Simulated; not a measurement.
**F on Zn(0001): change of the work function**

Wanted: Δφ(θ) for F/Zn(0001), starting from the bridge site.

Calculated with an electronic-structure code; plane-wave DFT, PBEsol, built-in PAW, in the first sound run; inputs show where later runs differ.

### Step 1. Starting point

The cell holds 4 atoms: 4 Zn. Its edges and angles: a = 2.660 Å, b = 2.660 Å, c = 25.405 Å, α = 90.0°, β = 90.0°, γ = 60.0°. Vacuum lies along c.

### Step 2. The clean slab

The bare slab comes first, as the zero from which every change is counted. The two lowest layers are held at bulk places and the upper ones relax. The dipole correction removes the false field that a one-sided slab makes across the periodic vacuum, so each face gets a flat vacuum level of its own.

File input.yaml:

```yaml
crystal:
  lattice:
    - [2.66, 0.0, 0.0]
    - [1.33, 2.3036275741, 0.0]
    - [0.0, 0.0, 25.40544]
  atoms:
    - { symbol: Zn, position: [0.6666666667, 0.6666666667, 0.3542548368] }
    - { symbol: Zn, position: [0.0, 0.0, 0.4514182789] }
    - { symbol: Zn, position: [0.6666666667, 0.6666666667, 0.5485817211] }
    - { symbol: Zn, position: [0.0, 0.0, 0.6457451632] }
kpoints:
  mp_grid: { grid: [13, 13, 1] }
hamiltonian:
  xc: pbesol
scf:
  occupations: { method: fermi_dirac, width: 0.1 }
  convergence: { dr2_threshold: 1.0e-08 }
efield:
  axis: 3
  dipole_correction: true
  ramp_position: 0.97
  ramp_width: 0.06
relax:
  f_tol: 0.02
  max_steps: 60
  constraints: [{ sites: [0, 1] }]
output:
  write_potential: true
  write_density: true
  volumetric_format: npy
```

Run with:

```bash
$ dft run input.yaml --threads 4 --pin off --max-ram 12288MiB --backend cpu --events-out ev --progress --plain --runs-dir out
```

Numbers of over 12 decimals in the logs are rounded to 6 here.

What it wrote:

```text
Engine: dft, aarch64-unknown-linux-gnu
Pseudopotentials: kind: paw
Pseudopotential: Zn, paw, valence charge 12, recommended cutoff 420 eV (normal), Zn.paw
Functional definition: PBEsol
  exchange = pbesol_x
  correlation = pbesol_c
Crystal: 4 atoms, lattice volume = 155.676 Å³
Basis set: ecut = 420 eV, 3079 PW (Γ), exchange–correlation on 36×36×360 points (8 copies of the dense FFT grid, shifted against one another)
Bands: 29, of which v1, the nominal top of the filled ones, is band 24 counted from 1 (23 counted from 0)
Symmetry: 6 space group operations
k-points: 21 of 169 (time reversal used)
Non-local potential: Zn, projectors of the file, l = 0: 2, l = 1: 2, l = 2: 3, l = 3: 1
PAW form: soft (Blöchl's): semilocal exchange-correlation on the pseudo side does not see the compensation charge
PAW frozen core: Zn, regenerated for the run's functional, and the local potential with it (the file was generated under x = pbe(κ = 0.804, μ = 0.219515), c = pbe(β = 0.066725))
PAW one-centre angular grid: Zn, 590 points (default); XC on 64 Gauss nodes
Initial density: superposition of atomic densities (neutral atoms: chi_scale 0, normalization atom), corrected by the library's trained network
Initial wavefunctions: pseudopotential atomic-orbital guess
Functional: x = pbesol(κ = 0.804, μ = 0.123457), c = pbesol(β = 0.046)
SCF iter   1: F=—  HF=-13123.191783 eV  |F-HF|=—  |Δ(HF+E_count)|=         —  Δρ=2.96e-3  dr2=9.42e-2  ethr=1.77e-3  p=0.000 e·Å  D=4.58e-14 V/Å  ΔV_dip=-0.00 eV  dr2_dipole=3.50e-9  V_vac-E_F(+/−)=4.26/4.26 eV  ⟨swp⟩=10.4  Hψ=3694  notcnv=0
efield: sawtooth ramp at fractional position 0.9700 (set: `efield.ramp_position`, or a place that a band, a saddle search or an elastic batch's reference lends), width 0.0600; the density the first Hamiltonian is built on has a dipole p = 0.000 e·Å; the dipole correction subtracts the counter field D = 4.58e-14 V/Å, which shifts the + side's vacuum level by -0.00 eV against the − side's; the planar-averaged density in the ramp window peaks in size at 1.2e-5 e/Å³
preconditioner: auto → LDOS  [metal: Δε(μ)=0.276 eV  Ē_g=10.137 eV  σ=0.100 eV  W_gap=0.47  n_scr=18 (ndim 8)  ℏωp=20.6 eV  f_vac=0.567  D(μ)=0.77/eV (n_scr^D=6)  β→1.0]
SCF iter   2: F=—  HF=-13123.206994 eV  |F-HF|=—  |Δ(HF+E_count)|=   1.52e-2  Δρ=4.62e-3  dr2=1.19e-1  ethr=1.96e-4  p=-0.000 e·Å  D=-5.30e-6 V/Å  ΔV_dip=0.00 eV  dr2_dipole=4.30e-9  V_vac-E_F(+/−)=4.19/4.19 eV  ⟨swp⟩=2.3  Hψ=1376  notcnv=0  defer=1
SCF iter   3: F=—  HF=-13123.186773 eV  |F-HF|=—  |Δ(HF+E_count)|=   2.02e-2  Δρ=1.28e-3  dr2=1.43e-2  ethr=1.96e-4  p=-0.000 e·Å  D=-3.19e-6 V/Å  ΔV_dip=0.00 eV  dr2_dipole=1.57e-9  V_vac-E_F(+/−)=4.21/4.21 eV  ⟨swp⟩=2.9  Hψ=1197  notcnv=0  defer=1
SCF iter   4: F=—  HF=-13123.184545 eV  |F-HF|=—  |Δ(HF+E_count)|=   2.23e-3  Δρ=7.97e-4  dr2=9.53e-4  ethr=2.98e-5  p=0.000 e·Å  D=1.91e-7 V/Å  ΔV_dip=-0.00 eV  dr2_dipole=4.21e-10  V_vac-E_F(+/−)=4.24/4.24 eV  ⟨swp⟩=2.6  Hψ=1115  notcnv=0  defer=1
SCF iter   5: F=—  HF=-13123.184224 eV  |F-HF|=—  |Δ(HF+E_count)|=   3.22e-4  Δρ=7.82e-5  dr2=1.05e-5  ethr=1.99e-6  p=-0.000 e·Å  D=-2.89e-7 V/Å  ΔV_dip=0.00 eV  dr2_dipole=1.16e-10  V_vac-E_F(+/−)=4.23/4.23 eV  ⟨swp⟩=2.0  Hψ=1146  notcnv=0  defer=1
SCF iter   6: F=—  HF=-13123.184239 eV  |F-HF|=—  |Δ(HF+E_count)|=   1.59e-5  Δρ=2.39e-5  dr2=8.31e-7  ethr=2.19e-8  p=-0.000 e·Å  D=-1.66e-7 V/Å  ΔV_dip=0.00 eV  dr2_dipole=1.40e-14  V_vac-E_F(+/−)=4.23/4.23 eV  ⟨swp⟩=3.0  Hψ=1600  notcnv=0  defer=1
SCF iter   7: F=—  HF=-13123.184242 eV  |F-HF|=—  |Δ(HF+E_count)|=   2.69e-6  Δρ=8.28e-6  dr2=8.52e-8  ethr=1.73e-9  p=-0.000 e·Å  D=-4.71e-8 V/Å  ΔV_dip=0.00 eV  dr2_dipole=5.90e-13  V_vac-E_F(+/−)=4.23/4.23 eV  ⟨swp⟩=2.0  Hψ=1112  notcnv=0  defer=1
SCF iter   8: F=—  HF=-13123.184242 eV  |F-HF|=—  |Δ(HF+E_count)|=   9.23e-8  Δρ=4.51e-6  dr2=2.51e-8  ethr=2.08e-11  p=-0.000 e·Å  D=-8.97e-9 V/Å  ΔV_dip=0.00 eV  dr2_dipole=3.72e-15  V_vac-E_F(+/−)=4.23/4.23 eV  ⟨swp⟩=11.1  Hψ=5576  notcnv=0
SCF iter   9: F=-13123.184242 eV  HF=-13123.184242 eV  |F-HF|=1.79e-9  |Δ(HF+E_count)|=   3.10e-9  Δρ=9.86e-7  dr2=1.15e-9  ethr=2.08e-11  p=-0.000 e·Å  D=-3.87e-9 V/Å  ΔV_dip=0.00 eV  dr2_dipole=1.08e-15  V_vac-E_F(+/−)=4.23/4.23 eV  ⟨swp⟩=10.2  Hψ=5060  notcnv=0
SCF 1 converged in 9 iterations: F = -13123.184242 eV  dr2 = 1.15e-9
  greatest PAW one-centre occupation: 0.982 electrons in one spin orbital (limit 2), on the Zn atom at site 3 (counted from 0), in its partial waves of l = 2
relax step   1: F+E_penalty+E_count = -13123.18424223 eV  Δ(F+E_penalty+E_count) = +0.000e0 eV  max|allowed force component| = 1.537e-1 eV/Å  Δτ_max = 0.0000 Å  (9 SCF iters, accepted)
Initial density: handed on by an earlier stage of this run
Initial wavefunctions: those handed on with the density
iter 1 solved again at ethr=3.19e-5 eV; its pass at ethr=3.10e-3 eV (dr2=1.53e-2 eV) is discarded
SCF iter   1: F=—  HF=-13123.221488 eV  |F-HF|=—  |Δ(HF+E_count)|=         —  Δρ=3.81e-3  dr2=1.70e-2  ethr=3.19e-5  p=-0.000 e·Å  D=-3.24e-6 V/Å  ΔV_dip=0.00 eV  dr2_dipole=5.73e-5  V_vac-E_F(+/−)=4.23/4.23 eV  ⟨swp⟩=2.0  Hψ=3472  notcnv=0  defer=1
efield: sawtooth ramp at fractional position 0.9700 (set: `efield.ramp_position`, or a place that a band, a saddle search or an elastic batch's reference lends), width 0.0600; the density the first Hamiltonian is built on has a dipole p = -0.000 e·Å; the dipole correction subtracts the counter field D = -3.24e-6 V/Å, which shifts the + side's vacuum level by +0.00 eV against the − side's; the planar-averaged density in the ramp window peaks in size at 2.2e-5 e/Å³
preconditioner: auto → LDOS  [metal: Δε(μ)=0.051 eV  Ē_g=10.241 eV  σ=0.100 eV  W_gap=0.13  n_scr=18 (ndim 8)  ℏωp=20.6 eV  f_vac=0.575  D(μ)=0.98/eV (n_scr^D=8)  β→1.0]
SCF iter   2: F=—  HF=-13123.223125 eV  |F-HF|=—  |Δ(HF+E_count)|=   1.64e-3  Δρ=2.98e-3  dr2=1.53e-2  ethr=3.19e-5  p=-0.003 e·Å  D=-3.39e-3 V/Å  ΔV_dip=0.09 eV  dr2_dipole=5.48e-4  V_vac-E_F(+/−)=4.40/4.31 eV  ⟨swp⟩=2.0  Hψ=1216  notcnv=0  defer=1
SCF iter   3: F=—  HF=-13123.219658 eV  |F-HF|=—  |Δ(HF+E_count)|=   3.47e-3  Δρ=1.50e-3  dr2=2.22e-3  ethr=3.18e-5  p=-0.001 e·Å  D=-7.10e-4 V/Å  ΔV_dip=0.02 eV  dr2_dipole=5.44e-5  V_vac-E_F(+/−)=4.29/4.27 eV  ⟨swp⟩=2.0  Hψ=1199  notcnv=0  defer=1
SCF iter   4: F=—  HF=-13123.218753 eV  |F-HF|=—  |Δ(HF+E_count)|=   9.05e-4  Δρ=2.02e-4  dr2=7.42e-5  ethr=4.62e-6  p=-0.001 e·Å  D=-1.04e-3 V/Å  ΔV_dip=0.03 eV  dr2_dipole=2.38e-6  V_vac-E_F(+/−)=4.31/4.28 eV  ⟨swp⟩=2.0  Hψ=1201  notcnv=0  defer=1
SCF iter   5: F=—  HF=-13123.218786 eV  |F-HF|=—  |Δ(HF+E_count)|=   3.26e-5  Δρ=6.26e-5  dr2=5.84e-6  ethr=1.55e-7  p=-0.001 e·Å  D=-1.45e-3 V/Å  ΔV_dip=0.04 eV  dr2_dipole=1.03e-9  V_vac-E_F(+/−)=4.32/4.28 eV  ⟨swp⟩=2.0  Hψ=1103  notcnv=0  defer=1
SCF iter   6: F=—  HF=-13123.218794 eV  |F-HF|=—  |Δ(HF+E_count)|=   8.05e-6  Δρ=2.96e-5  dr2=1.08e-6  ethr=1.22e-8  p=-0.001 e·Å  D=-1.54e-3 V/Å  ΔV_dip=0.04 eV  dr2_dipole=1.43e-8  V_vac-E_F(+/−)=4.32/4.28 eV  ⟨swp⟩=2.0  Hψ=1117  notcnv=0  defer=1
SCF iter   7: F=—  HF=-13123.218794 eV  |F-HF|=—  |Δ(HF+E_count)|=   4.68e-7  Δρ=1.30e-5  dr2=1.41e-7  ethr=2.26e-9  p=-0.001 e·Å  D=-1.57e-3 V/Å  ΔV_dip=0.04 eV  dr2_dipole=5.21e-12  V_vac-E_F(+/−)=4.32/4.28 eV  ⟨swp⟩=2.0  Hψ=1134  notcnv=0  defer=1
SCF iter   8: F=—  HF=-13123.218794 eV  |F-HF|=—  |Δ(HF+E_count)|=   1.08e-7  Δρ=2.82e-6  dr2=1.06e-8  ethr=2.93e-10  p=-0.001 e·Å  D=-1.58e-3 V/Å  ΔV_dip=0.04 eV  dr2_dipole=3.15e-10  V_vac-E_F(+/−)=4.32/4.28 eV  ⟨swp⟩=2.7  Hψ=1379  notcnv=0  defer=1
SCF iter   9: F=-13123.218794 eV  HF=-13123.218794 eV  |F-HF|=1.29e-8  |Δ(HF+E_count)|=   4.68e-8  Δρ=1.22e-6  dr2=1.61e-9  ethr=2.08e-11  p=-0.001 e·Å  D=-1.58e-3 V/Å  ΔV_dip=0.04 eV  dr2_dipole=1.61e-10  V_vac-E_F(+/−)=4.32/4.28 eV  ⟨swp⟩=9.5  Hψ=4813  notcnv=0
SCF 2 converged in 9 iterations: F = -13123.218794 eV  dr2 = 1.61e-9
  greatest PAW one-centre occupation: 0.982 electrons in one spin orbital (limit 2), on the Zn atom at site 0 (counted from 0), in its partial waves of l = 2
relax step   2: F+E_penalty+E_count = -13123.21879428 eV  Δ(F+E_penalty+E_count) = -3.455e-2 eV  max|allowed force component| = 7.732e-2 eV/Å  Δτ_max = 0.1953 Å  (9 SCF iters, accepted)
SCF iter   1: F=—  HF=-13123.224970 eV  |F-HF|=—  |Δ(HF+E_count)|=         —  Δρ=2.13e-3  dr2=5.84e-3  ethr=1.10e-4  p=-0.001 e·Å  D=-1.58e-3 V/Å  ΔV_dip=0.04 eV  dr2_dipole=8.47e-5  V_vac-E_F(+/−)=4.32/4.28 eV  ⟨swp⟩=7.1  Hψ=3140  notcnv=0  defer=1
efield: sawtooth ramp at fractional position 0.9700 (set: `efield.ramp_position`, or a place that a band, a saddle search or an elastic batch's reference lends), width 0.0600; the density the first Hamiltonian is built on has a dipole p = -0.001 e·Å; the dipole correction subtracts the counter field D = -1.58e-3 V/Å, which shifts the + side's vacuum level by +0.04 eV against the − side's; the planar-averaged density in the ramp window peaks in size at 6.1e-6 e/Å³
preconditioner: auto → LDOS  [metal: Δε(μ)=0.110 eV  Ē_g=10.337 eV  σ=0.100 eV  W_gap=0.27  n_scr=18 (ndim 8)  ℏωp=20.6 eV  f_vac=0.580  D(μ)=1.06/eV (n_scr^D=8)  β→1.0]
SCF iter   2: F=—  HF=-13123.224991 eV  |F-HF|=—  |Δ(HF+E_count)|=   2.06e-5  Δρ=1.37e-3  dr2=4.04e-3  ethr=1.22e-5  p=-0.004 e·Å  D=-4.17e-3 V/Å  ΔV_dip=0.11 eV  dr2_dipole=1.38e-4  V_vac-E_F(+/−)=4.42/4.31 eV  ⟨swp⟩=2.0  Hψ=1317  notcnv=0  defer=1
SCF iter   3: F=—  HF=-13123.224232 eV  |F-HF|=—  |Δ(HF+E_count)|=   7.58e-4  Δρ=8.41e-4  dr2=7.19e-4  ethr=8.41e-6  p=-0.002 e·Å  D=-2.69e-3 V/Å  ΔV_dip=0.07 eV  dr2_dipole=9.85e-6  V_vac-E_F(+/−)=4.37/4.30 eV  ⟨swp⟩=2.0  Hψ=1148  notcnv=0  defer=1
SCF iter   4: F=—  HF=-13123.223963 eV  |F-HF|=—  |Δ(HF+E_count)|=   2.70e-4  Δρ=1.36e-4  dr2=3.49e-5  ethr=1.50e-6  p=-0.002 e·Å  D=-2.90e-3 V/Å  ΔV_dip=0.07 eV  dr2_dipole=1.19e-6  V_vac-E_F(+/−)=4.38/4.30 eV  ⟨swp⟩=2.4  Hψ=1223  notcnv=0  defer=1
SCF iter   5: F=—  HF=-13123.223981 eV  |F-HF|=—  |Δ(HF+E_count)|=   1.80e-5  Δρ=4.06e-5  dr2=2.54e-6  ethr=7.28e-8  p=-0.003 e·Å  D=-3.11e-3 V/Å  ΔV_dip=0.08 eV  dr2_dipole=1.76e-8  V_vac-E_F(+/−)=4.38/4.30 eV  ⟨swp⟩=3.0  Hψ=1322  notcnv=0  defer=1
SCF iter   6: F=—  HF=-13123.223984 eV  |F-HF|=—  |Δ(HF+E_count)|=   3.35e-6  Δρ=1.74e-5  dr2=4.10e-7  ethr=5.29e-9  p=-0.003 e·Å  D=-3.18e-3 V/Å  ΔV_dip=0.08 eV  dr2_dipole=4.83e-9  V_vac-E_F(+/−)=4.38/4.30 eV  ⟨swp⟩=2.0  Hψ=1112  notcnv=0  defer=1
SCF iter   7: F=—  HF=-13123.223985 eV  |F-HF|=—  |Δ(HF+E_count)|=   5.08e-7  Δρ=7.96e-6  dr2=5.74e-8  ethr=8.54e-10  p=-0.003 e·Å  D=-3.21e-3 V/Å  ΔV_dip=0.08 eV  dr2_dipole=4.60e-10  V_vac-E_F(+/−)=4.38/4.30 eV  ⟨swp⟩=2.0  Hψ=1113  notcnv=0  defer=1
SCF iter   8: F=-13123.223985 eV  HF=-13123.223985 eV  |F-HF|=2.80e-8  |Δ(HF+E_count)|=   9.11e-8  Δρ=2.21e-6  dr2=7.84e-9  ethr=2.08e-11  p=-0.003 e·Å  D=-3.21e-3 V/Å  ΔV_dip=0.08 eV  dr2_dipole=5.00e-10  V_vac-E_F(+/−)=4.38/4.30 eV  ⟨swp⟩=11.4  Hψ=5579  notcnv=0
SCF 3 converged in 8 iterations: F = -13123.223985 eV  dr2 = 7.84e-9
relax step   3: F+E_penalty+E_count = -13123.22398469 eV  Δ(F+E_penalty+E_count) = -5.190e-3 eV  max|allowed force component| = 4.121e-3 eV/Å  Δτ_max = 0.1209 Å  (8 SCF iters, accepted)
NSCF: frozen V_eff on 21 k-points
the band table was solved once a step of the walk had ended and its energy, with any forces and stress, was formed, with the checks that follow a solve (3286 applications of the Hamiltonian). They found nothing against the state; the energy, forces and stress were not computed again (output.eigenvalues in the input reference)
WARN: The input density's exchange-correlation potential varies sharply where the density is thin. Do not read a vacuum level from v_tot or v_xc, or from such a field of the output density. On a cell that repeats whose density bears no net charge and no dipole along the vacuum's axis use v_es (v_loc + v_h of the components); under efield.dipole_correction with no amplitude use v_es + v_field, which holds any external [...]
SCF converged after 8 iterations
Free energy (F): -13123.223985 eV
Harris-Foulkes:  -13123.223985 eV  (|F-HF|=2.80e-8)
Internal energy: -13123.190417 eV  (E = F + TS)
E sigma→0 (E₀):  -13123.207201 eV
Entropy (-TS):   -0.033568 eV (-8.392 meV/atom)
Fermi energy:    1.535054 eV
Dipole field:    D = -0.003180 V/Å  (p = -0.002736 e·Å, saw-weighted, corrected)
Work function:   Φ+ = 4.3843 eV   Φ− = 4.3035 eV
Levels:          The Fermi level and band energies are counted from a zero that moves with the ramp; work functions are not
--- Per-component energies (eV) ---
  E_band       = -251.091592
  E_kinetic    = 524.260054
  E_local      = -64681.507884  (includes V_loc(G=0)·N_el)
  E_nonlocal   = 2446.668216
  E_hartree    = 31617.391795
  E_xc         = -544.524269
  E_vxc        = -212.151978  (∫ρ·V_xc dr)
  E_paw        = -7150.766160  (= ΣΔE_a)
  E_vpaw       = -1563.121214  (= ΣTr[D̂ρ^β])
  E_aug_tail   = -0.001466  (compensation charges beyond the density's cutoff)
  E_efield     = 0.000004  (sawtooth field / dipole correction)
  E_vefield    = -0.019349  (∫n·V_field dr)
  E_ewald      = 24662.099874
  E_core_change = 3.189420  (= ΣΔE_core)
  E_smearing   = -0.033568  (= −TS)
  E_closure    = -0.000000  (closes the sum)
  Σ components = -13123.223985   (vs F -13123.223985, Δ=0.00e0)
--- Forces (eV/Å), atoms counted from 1 ---
  atom   1  Zn    -0.00000000     0.00000000     0.14701192
  atom   2  Zn     0.00000000    -0.00000000    -0.15432220
  atom   3  Zn     0.00000000     0.00000000     0.00412090
  atom   4  Zn     0.00000000    -0.00000000     0.00318493
  max |Σ_I F_I| component: 4.45e-6 eV/Å
--- Band table (eV; the first three rows and the last of 21) ---
  k-point 0: bands = [... 20 lower, -5.2620, -5.2620, -5.0847, -2.7320, -0.6888, 2.7537, 5.0118, 5.8518, ... 1 higher]
  k-point 1: bands = [... 20 lower, -5.2846, -5.2666, -4.8675, -2.5925, -0.4537, 2.9157, 5.1732, 6.0201, ... 1 higher]
  k-point 2: bands = [... 20 lower, -5.2959, -5.2785, -4.4413, -2.1780, 0.2146, 3.4029, 5.6572, 6.5242, ... 1 higher]
  k-point 20: bands = [... 20 lower, 0.3291, 1.4402, 2.4270, 2.6367, 2.7812, 3.8684, 3.9312, 5.0938, ... 1 higher]
--- Relaxed structure (3 steps of the walk, 3 accepted, 0 SCFs on fresh bases) ---
  F+E_penalty+E_count = -13123.22398469 eV   max|allowed force component| = 4.121e-3 eV/Å
  atoms:
    - { symbol: Zn, position: [0.666667, 0.666667, 0.354255] }
    - { symbol: Zn, position: [0.0, 0.0, 0.451418] }
    - { symbol: Zn, position: [0.666667, 0.666667, 0.541063] }
    - { symbol: Zn, position: [2.539875136697291e-18, -5.0797502733945874e-18, 0.633299] }
```

Elapsed: 12 s, on 4 threads of Arm Neoverse V1, shared host; peak memory 0.44 GiB.

Step by step:

| step | energy less that of the first step (eV) | largest force component (eV/Å) |
| --- | --- | --- |
| 1 | 0.0000 | 0.1537 |
| 2 | -0.0346 | 0.0773 |
| 3 | -0.0397 | 0.0041 |

Forces are held to the 6 operations that the run works with; a distortion that breaks them can't arise in this run.

The atoms that moved most (Å):

| atom | dx | dy | dz | length |
| --- | --- | --- | --- | --- |
| Zn4 | 0.000 | 0.000 | -0.316 | 0.316 |
| Zn3 | 0.000 | 0.000 | -0.191 | 0.191 |

The relaxed structure:

```cif
data_structure
_symmetry_space_group_name_H-M 'P 1'
_symmetry_Int_Tables_number 1
_cell_length_a 2.6600
_cell_length_b 2.6600
_cell_length_c 25.4054
_cell_angle_alpha 90.000
_cell_angle_beta 90.000
_cell_angle_gamma 60.000
_cell_volume 155.68
loop_
_atom_site_label
_atom_site_type_symbol
_atom_site_fract_x
_atom_site_fract_y
_atom_site_fract_z
_atom_site_occupancy
Zn1 Zn 0.66667 0.66667 0.35425 1
Zn2 Zn 0.00000 0.00000 0.45142 1
Zn3 Zn 0.66667 0.66667 0.54106 1
Zn4 Zn 0.00000 0.00000 0.63330 1
```

This step gave:

- energy at zero smearing: -13123.2072 eV
- work function, upper face: 4.384 eV
- work function, lower face: 4.303 eV
- dipole along the normal: -0.002736 e·Å
- step between the vacuum levels: 0.08080 eV

Running mean over 2.468 Å of the planar mean; the ramp of the sawtooth is left out. Table of electron's electrostatic potential energy less the Fermi level by z:

z (Å), electron's electrostatic potential energy less the Fermi level (eV) and a bar from the least value:
```
        3       4.30 ##############################
        4       4.30 ##############################
        5       4.30 ##############################
        6       4.23 ##############################
        7       3.31 ###########################
        8      -2.75 ############
        9      -6.06 ####
       10      -6.28 ###
       11      -6.37 ###
       12      -7.11 #
       13      -7.46 
       14      -6.61 ##
       15      -7.20 #
       16      -6.21 ###
       17      -3.31 ###########
       18       3.09 ###########################
       19       4.30 ##############################
       20       4.38 ##############################
       21       4.38 ##############################
       22       4.38 ##############################
```

The relaxation took 3 steps and lowered the energy by 0.040 eV; the largest force on the free atoms ends at 0.0041 eV/Å.

The work function of the upper face is 4.38 eV.

(Continued in part 2 of 4.)

[Logs are printed without paths, hosts, clocks, repeated set-up lines and the standing remarks that a program may print on its own settings, such as how far it seeks lower states.]

[Hosts, paths, dates, database ids (printed as entryN), source tags and the programs' standing remarks are cut or masked in the printed files.]

[Maps of the electrostatic potential energy from the program leave out the sawtooth potential of an applied field or a dipole correction, so their vacuum need not be flat; planar profiles and work functions include it.]
